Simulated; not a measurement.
# Simulated STM of Cr monolayer on Mo(110), started antiferromagnetic, part 5 of 5

Aim: Tersoff-Hamann images and vacuum spectra of Cr monolayer on Mo(110), started antiferromagnetic.

Plane-wave DFT, PBE, built-in PAW (the session's first sound run).

So far, work function, upper face (eV): step 2 (relaxation, PBE) 4.34; step 3 (images and spectra, PBE) 4.32; step 4 (another functional: hamiltonian.xc = "lda") 4.62; step 5 (another functional: hamiltonian.xc = "rpbe") 4.17.

## Step 7: A changed input

Level of this step: plane-wave DFT, PBE, built-in PAW; Tersoff-Hamann images.

Another changed input: it repeats the earlier run that gave the images with scf.initial_density.chi_scale to 0.3 and scf.eigensolver.kind to davidson; its output block differs too.

File input.yaml:

```yaml
crystal:
  lattice:
    - [4.4547727215, 0.0, 0.0]
    - [0.0, 3.15, 0.0]
    - [0.0, 0.0, 25.7793735128]
  atoms:
    - { symbol: Mo, position: [0.0, 0.0, 0.3297209684] }
    - { symbol: Mo, position: [0.5, 0.5, 0.3297209684] }
    - { symbol: Mo, position: [0.0, 0.5, 0.4161228494] }
    - { symbol: Mo, position: [0.5, 0.0, 0.4161228494] }
    - { symbol: Mo, position: [0.0, 0.0, 0.5032176356] }
    - { symbol: Mo, position: [0.5, 0.5, 0.503217626] }
    - { symbol: Mo, position: [0.0, 0.5, 0.5898519165] }
    - { symbol: Mo, position: [0.5, 0.0, 0.5898518994] }
    - { symbol: Cr, position: [0.0, 0.0, 0.6698934473], spin: 3.0 }
    - { symbol: Cr, position: [0.5, 0.5, 0.6698934357], spin: -3.0 }
magnetization:
  spin_polarized: true
kpoints:
  mp_grid: { grid: [14, 20, 1] }
hamiltonian:
  xc: pbe
scf:
  occupations: { method: fermi_dirac, width: 0.05 }
  convergence: { dr2_threshold: 1.0e-09 }
  n_extra_bands: 22
  initial_density: { chi_scale: 0.3 }
  eigensolver: { kind: davidson }
efield:
  axis: 3
  dipole_correction: true
  ramp_position: 0.97
  ramp_width: 0.06
output:
  band_densities: [{ e_range: [-0.7, 0] }, { e_range: [0, 0.7] }]
  write_potential: true
  write_density: true
  volumetric_format: npy
```

Command:

```bash
> dft run input.yaml --threads 4 --pin off --max-ram 12288MiB --backend cpu --events-out ev --progress --plain --runs-dir out
```

Numbers of over 12 decimals in the logs are rounded to 6 here.

The log of the run:

```text
[...]
Crystal: 10 atoms, lattice volume = 361.750 Å³
Basis set: ecut = 420 eV, 7071 PW (Γ)
Bands: 92, of which v1, the nominal top of the filled ones, is band 70 counted from 1 (69 counted from 0)
Symmetry: 4 space group operations
k-points: 88 of 280
[...]
Starting moments: Σ|m| = 6 μB on 2 of 10 sites
[...]
SCF iter   1: F=—  HF=-48723.048064 eV  |F-HF|=—  |Δ(HF+E_count)|=         —  Δρ=3.53e-1 (↑3.53e-1 ↓3.53e-1)  dr2=9.61e4  dr2_m=1.13e1  M=0.001 μB ∫|m|=0.725 μB  β_m=0.30  ethr=1.00e-1  p=6.153 e·Å  D=3.08e0 V/Å  ΔV_dip=-79.35 eV  dr2_dipole=9.77e4  V_vac-E_F(+/−)=-19.76/59.59 eV  ⟨swp⟩=11.7  Hψ=103459  notcnv=0  reapply=18
[...]
SCF iter  31: F=—  HF=-46398.278961 eV  |F-HF|=—  |Δ(HF+E_count)|=   3.17e-2  Δρ=1.47e-3 (↑1.47e-3 ↓1.47e-3)  dr2=5.45e-2  dr2_m=5.28e-3  M=0.001 μB ∫|m|=6.880 μB  β_m=0.72  ethr=4.77e-5  p=-0.025 e·Å  D=-1.26e-2 V/Å  ΔV_dip=0.32 eV  dr2_dipole=5.19e-2  V_vac-E_F(+/−)=4.69/4.36 eV  ⟨swp⟩=5.4  Hψ=67291  notcnv=0  defer=122
eigensolver tolerance schedule: the retry pair's looser diagonalisation over-reported the residual by 0.22 of it (diagonalisation noise at 0.24 of the residual, at the tolerance the schedule requests for it); recorded, not acted on — ethr = c·dr2/N_el stays at c = 1.0e-1
SCF iter  32: F=—  HF=-46398.275258 eV  |F-HF|=—  |Δ(HF+E_count)|=         —  Δρ=2.73e-4 (↑2.55e-4 ↓2.73e-4)  dr2=2.32e-3  dr2_m=1.07e-4  M=0.001 μB ∫|m|=6.866 μB  β_m=0.72  ethr=3.89e-5  p=0.015 e·Å  D=7.58e-3 V/Å  ΔV_dip=-0.20 eV  dr2_dipole=4.20e-4  V_vac-E_F(+/−)=4.32/4.51 eV  ⟨swp⟩=4.9  Hψ=34830  notcnv=0  defer=69
[...]
SCF iter  42: F=-46398.275404 eV  HF=-46398.275404 eV  |F-HF|=4.15e-10  |Δ(HF+E_count)|=  3.64e-11  Δρ=1.21e-7 (↑1.21e-7 ↓8.29e-8)  dr2=4.15e-10  dr2_m=7.87e-12  M=0.000 μB ∫|m|=6.903 μB  ethr=2.56e-12 (applied; sched 1.00e-12)  p=0.023 e·Å  D=1.17e-2 V/Å  ΔV_dip=-0.30 eV  dr2_dipole=1.72e-10  V_vac-E_F(+/−)=4.32/4.62 eV  ⟨swp⟩=2.1  Hψ=28966  notcnv=0
SCF 1 converged in 42 iterations: F = -46398.275404 eV  dr2 = 4.15e-10
[...]
SCF converged after 42 iterations
Magnetization: 0.0000 μB (70.0000 up, 70.0000 down)
Absolute magnetization: 6.9040 μB (∫|ρ↑−ρ↓|, with the PAW one-centre terms)
[...]
Per-site moments (μB) at R_I (Å): [(0.077044, 1.125292), (-0.077044, 1.125292), (-0.023125, 1.125292), (0.023125, 1.125292), (0.096291, 1.125292), (-0.096291, 1.125292), (-0.305184, 1.070780), (0.305184, 1.070780), (2.568937, 1.070780), (-2.568935, 1.070780)]
Free energy (F): -46398.275404 eV
[...]
Internal energy: -46398.186611 eV  (E = F + TS)
E sigma→0 (E₀):  -46398.231008 eV
Entropy (-TS):   -0.088793 eV (-8.879 meV/atom)
Fermi energy:    6.030054 eV
Dipole field:    D = 0.011737 V/Å  (p = 0.023463 e·Å, saw-weighted, corrected)
Work function:   Φ+ = 4.3171 eV   Φ− = 4.6197 eV
[...]
--- Band table (eV; the first three rows and the last of 176) ---
  k-point 0 ↑: bands = [... 66 lower, 5.3458, 6.0626, 6.3616, 6.3661, 6.5961, 6.7433, 6.9743, 7.0759, ... 18 higher]
  k-point 1 ↑: bands = [... 66 lower, 5.3441, 6.0210, 6.2832, 6.3494, 6.6119, 6.8075, 6.9935, 7.0670, ... 18 higher]
  k-point 2 ↑: bands = [... 66 lower, 5.3300, 5.8883, 6.1805, 6.2981, 6.5767, 6.8488, 6.9584, 7.1095, ... 18 higher]
  k-point 87 ↓: bands = [... 66 lower, 6.3629, 6.4283, 6.5819, 7.2614, 7.4570, 7.4877, 7.4879, 7.5263, ... 18 higher]
--- Band densities, each state counted as filled ---
  window                                       electrons  max residual (eV)  cut levels
  e_range: [-0.7, 0]                 2.807143 + 2.807143             1.4e-5           0
  e_range: [0, 0.7]                  3.807143 + 3.807143             4.9e-4           0
```

The job ended after 18 min (4 threads of AMD EPYC 9R14 (Zen 4), shared host; peak memory 4.5 GiB).

This step gave:

* energy at zero smearing: -46398.2310 eV
* work function, upper face: 4.317 eV
* work function, lower face: 4.620 eV
* dipole along the normal: 0.02346 e·Å
* decay constant at -0.7 V: 1.132 Å⁻¹
* decay constant at +0.7 V: 1.049 Å⁻¹
* step between the vacuum levels: -0.3026 eV

Tip height over the top atom over a1 and a2. Constant current at the density 6.297e-04 e/Å^3, sample bias -0.7 V.

Values in Å, 12 rows by 16 columns, each cell a mean:
```
2.999 3.001 3.004 3.007 3.006 3.001 2.995 2.990 2.989 2.992 2.998 3.004 3.007 3.006 3.003 3.000
2.997 2.999 3.003 3.006 3.005 3.002 2.996 2.992 2.991 2.994 2.999 3.004 3.006 3.005 3.001 2.998
2.994 2.997 3.001 3.005 3.006 3.003 2.998 2.994 2.993 2.996 3.000 3.004 3.006 3.004 2.999 2.995
2.992 2.995 3.000 3.004 3.006 3.004 3.000 2.997 2.996 2.998 3.002 3.005 3.005 3.002 2.997 2.993
2.990 2.993 2.999 3.004 3.006 3.005 3.002 2.999 2.998 3.000 3.004 3.006 3.005 3.002 2.996 2.991
2.989 2.992 2.998 3.003 3.007 3.006 3.003 3.000 2.999 3.002 3.005 3.007 3.006 3.001 2.995 2.990
2.989 2.992 2.998 3.004 3.007 3.006 3.003 3.000 2.999 3.001 3.004 3.007 3.006 3.001 2.995 2.990
2.991 2.994 2.999 3.004 3.006 3.005 3.001 2.998 2.997 2.999 3.003 3.006 3.005 3.002 2.996 2.992
2.993 2.996 3.000 3.004 3.006 3.004 2.999 2.995 2.994 2.997 3.001 3.005 3.006 3.003 2.998 2.994
2.996 2.998 3.002 3.005 3.005 3.002 2.997 2.993 2.992 2.995 3.000 3.004 3.006 3.004 3.000 2.997
2.998 3.000 3.004 3.006 3.005 3.002 2.996 2.991 2.990 2.993 2.999 3.004 3.006 3.005 3.002 2.999
2.999 3.002 3.005 3.007 3.006 3.001 2.995 2.990 2.989 2.992 2.998 3.003 3.007 3.006 3.003 3.000
```
Columns: a1 from 0 to 0.967; rows upwards: a2 from 0 to 0.958.

Tip height over the top atom over a1 and a2. Constant current at the density 6.297e-04 e/Å^3, sample bias -0.7 V, tip polarisation 0.4 along the up spin.

Ten even steps from '0' (2.92 Å) to '9' (3.06 Å):
```
999998877654332223345677889999
999998876654322222345667889999
999988776544322222344567788999
999888776543322122334567788899
888887765543221112234556778888
888877665433211111233456677888
777777655432211011223455677777
777776654432110001123445667777
777666554322100000122345566677
776666554321100000112345566667
666665544321100000112344556666
666665544321100000112344556666
666665544321100000112344556666
776666554321100000112345566667
777666554322100000122345566677
777776654432110001123445667777
777777655432211011223455677777
888877665433211111233456677888
888887765543221112234556778888
999888776543322122334567788899
999988776544322222344567788999
999998876654322222345667889999
999998877654332223345677889999
999998877654332223345677889999
```
Columns: a1 from 0 to 0.967; rows upwards: a2 from 0 to 0.958.

Tip height over the top atom over a1 and a2. Constant current at the density 1.008e-03 e/Å^3, sample bias +0.7 V.

Ten even steps from '0' (2.971 Å) to '9' (3.022 Å):
```
999988765432100000123456788999
999888765432110001123456788899
888887765443221112234456778888
777777665544332223344556677777
666666666554443334445566666666
555555666655555555555666655555
334445566666666666666666554443
223344556677777777777665544332
112234456778888888887765443221
001123456788899999888765432110
000123456788999999988765432100
000123456788999999988765432100
000123456788999999988765432100
001123456788899999888765432110
112234456778888888887765443221
223344556677777777777665544332
334445566666666666666666554443
555555666655555555555666655555
666666666554443334445566666666
777777665544332223344556677777
888887765443221112234456778888
999888765432110001123456788899
999988765432100000123456788999
999988765432100000123456788999
```
Columns: a1 from 0 to 0.967; rows upwards: a2 from 0 to 0.958.

Tip height over the top atom over a1 and a2. Constant current at the density 1.008e-03 e/Å^3, sample bias +0.7 V, tip polarisation 0.4 along the up spin.

Ten even steps from '0' (2.91 Å) to '9' (3.10 Å):
```
999988765432100000123456788999
999987765432100000123456778999
999887665432100000123456678899
998877654322100000122345677889
888877654322100000122345677888
887776554321100000112345567778
777766544321100000112344566777
776665543321100000112334556667
666655443321100000112334455666
666555443221100000112234455566
666555443221100000112234455566
665555443221100000112234455556
666555443221100000112234455566
666555443221100000112234455566
666655443321100000112334455666
776665543321100000112334556667
777766544321100000112344566777
887776554321100000112345567778
888877654322100000122345677888
998877654322100000122345677889
999887665432100000123456678899
999987765432100000123456778999
999988765432100000123456788999
999988765432100000123456788999
```
Columns: a1 from 0 to 0.967; rows upwards: a2 from 0 to 0.958.

```tsv
quantity	this run	earlier run	difference
work function, upper face (eV)	4.317	4.317	1.1e-4
work function, lower face (eV)	4.620	4.620	-7.0e-5
dipole along the normal (e·Å)	0.02346	0.02348	-1.4e-5
decay constant at -0.7 V (Å⁻¹)	1.132	1.132	8.2e-7
corrugation at -0.7 V, setpoint from 3 Å (Å)	0.01826	0.01826	2.3e-7
corrugation at -0.7 V, setpoint from 3 Å, polarised tip (Å)	0.1439	0.1439	1.1e-6
decay constant at +0.7 V (Å⁻¹)	1.049	1.049	8.1e-7
corrugation at +0.7 V, setpoint from 3 Å (Å)	0.05023	0.05023	7.3e-7
```

Nothing in the table moves by 0.01 in its unit (for the dipole 0.5 % and 5e-5 e·Å). The run took 42 SCF cycles against 17.

## Step 8: Summary of results

| Property | Result |
| --- | --- |
| work function | 4.32 eV |
| filled states, sample bias -0.2 V, setpoint the mean density at 3 Å | corrugation 0.038 Å, highest over Cr |
| filled states, sample bias -0.2 V, setpoint the mean density at 5 Å | corrugation 0.0014 Å, too flat to name a site |
| filled states, sample bias -0.7 V, setpoint the mean density at 3 Å | corrugation 0.018 Å, highest 0.9 Å off the nearest upper atom (Cr) |
| filled states, sample bias -0.7 V, setpoint the mean density at 5 Å | corrugation 0.0029 Å, too flat to name a site |
| filled states, sample bias -1.5 V, setpoint the mean density at 3 Å | corrugation 0.024 Å, highest 0.7 Å off the nearest upper atom (Mo) |
| filled states, sample bias -1.5 V, setpoint the mean density at 5 Å | corrugation 0.0063 Å, too flat to name a site |
| empty states, sample bias +0.2 V, setpoint the mean density at 3 Å | corrugation 0.050 Å, highest over Cr |
| empty states, sample bias +0.2 V, setpoint the mean density at 5 Å | corrugation 0.0026 Å, too flat to name a site |
| empty states, sample bias +0.7 V, setpoint the mean density at 3 Å | corrugation 0.050 Å, highest over Cr |
| empty states, sample bias +0.7 V, setpoint the mean density at 5 Å | corrugation 0.0028 Å, too flat to name a site |
| empty states, sample bias +1.5 V, setpoint the mean density at 3 Å | corrugation 0.027 Å, highest over Cr |
| empty states, sample bias +1.5 V, setpoint the mean density at 5 Å | corrugation 0.0012 Å, too flat to name a site |

The bright spots lie over Cr or, by bias and height, over a point to the side of Cr or, by bias and height, over a point to the side of Mo in the filled states and over Cr in the empty states, with corrugations from 0.0012 to 0.050 Å. Between 3 and 5 Å the density falls as exp(−2κz) with κ from 0.99 to 1.16 Å⁻¹, so the current drops by a factor of 7.2 to 10 per ångström. A spin-polarised tip changes the corrugation; over all biases run the largest change is from 0.038 to 0.20 Å. Atoms of opposite moment, alike to a plain tip, then look different. The Tersoff-Hamann model takes an s-wave tip and leaves out forces between tip and sample. The in-plane cell was held at the value typed in, not relaxed. The magnetic order is the one reached from the typed start; other orders were not compared. Spin-orbit coupling is left out, which matters for the bands of elements this heavy.

[Logs are printed without paths, hosts, clocks, repeated set-up lines and the standing remarks that a program may print on its own settings, such as how far it seeks lower states.]

[Hosts, paths, dates, database ids (printed as entryN), source tags and the programs' standing remarks are cut or masked in the printed files.]
